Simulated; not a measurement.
## KVSe3 (model cell, started as cubic perovskite with V in the octahedra), mode at Γ of 77.4i cm⁻¹, pattern of space group no. 8: energy from the parent against largest atomic shift, fitted and tested on a withheld row

System: KVSe3 (model cell, started as cubic perovskite with V in the octahedra), mode at Γ of 77.4i cm⁻¹, pattern of space group no. 8, 1 K, 1 V and 3 Se in the cell. Cell as run: a = 4.664, b = 4.664, c = 5.662 Å, angles 90.0, 90.0, 90.0°, 5 atoms. From the study “What KVSe3 in P4mm, a phase reached by a soft mode distorts into”.

Method: DFT PBEsol, scalar-relativistic, plane waves, PAW; PAW set soft_1. Settings shared by all rows: cutoff 420 eV, 8×8×6 k-mesh, Methfessel-Paxton occupations, smearing width 0.2 eV. Each path keeps the symmetry of its pattern, so a lower phase may lie along a pattern not tried. The phonon runs are without spin polarisation, although V often carries a moment. The starting cell was built on a prototype and not taken from a measurement, so the phase need not exist.

The table, with one value held back:

```csv
largest atomic shift (Å),energy from the parent (meV/atom)
0,0.00
0.04,-0.54
0.08,?
0.14,-4.21
0.22,-3.41
0.32,16.12
```

Q: What energy from the parent should the row at largest atomic shift = 0.08 Å hold? Fit a suitable law to the other rows.

**Law.** Measured from the parent, where it is zero, the energy is expanded in even powers of the amplitude, as for a mode whose two signs are alike. In symbols, E = c2 u² + c4 u⁴ + c6 u⁶, with energy from the parent in meV/atom.

**Fit.** Least squares on 4 rows gives c2 = -322.792, c4 = 5684.44 and c6 = -9715.43.

```csv
largest atomic shift (Å),computed,fit,computed − fit
0.04,-0.54,-0.502,-0.038
0.14,-4.21,-4.216,0.006
0.22,-3.41,-3.409,-0.001
0.32,16.12,16.120,0.000
```

The quadratic term is negative, so the parent is unstable along this mode; the fit's minimum lies at u = 0.176 Å, 4.83 meV/atom down.

**Prediction.** At largest atomic shift = 0.08 Å the law predicts -1.836 meV/atom. The computed value is -1.97 meV/atom, 0.134 below the prediction. The row lies between fitted rows, so this is an interpolation.

Measured cost of this study's runs, whether or not they are used above (PBEsol, KVSe3, cutoff 420 eV), all on 8 threads of Arm Neoverse V2, shared host:

| run | atoms | k-mesh | q-mesh | runs | wall time |
| --- | --- | --- | --- | --- | --- |
| SCF | 5 | 4×4×4 to 8×8×8 | – | 32 | 0.81 to 16 s each |
| cell relaxation | 5 | 8×8×6 to 9×9×9 | – | 6 | 3.6 to 78 s each |
| DFPT phonons | 5 | 8×8×6 to 9×9×9 | various | 4 | 45 s to 3.6 min each |
| SCF | 10 | 8×8×4 | – | 16 | 6 to 27 s each |
| cell relaxation | 10 | 8×4×6 to 8×8×4 | – | 4 | 49 s to 7.8 min each |
| DFPT phonons | 10 | 8×4×6 to 4×8×6 | – | 2 | 7.4 to 11 min each |

[Logs are printed without paths, hosts, clocks, repeated set-up lines and the standing remarks that a program may print on its own settings, such as how far it seeks lower states.]

[Hosts, paths, dates, database ids (printed as entryN), source tags and the programs' standing remarks are cut or masked in the printed files.]
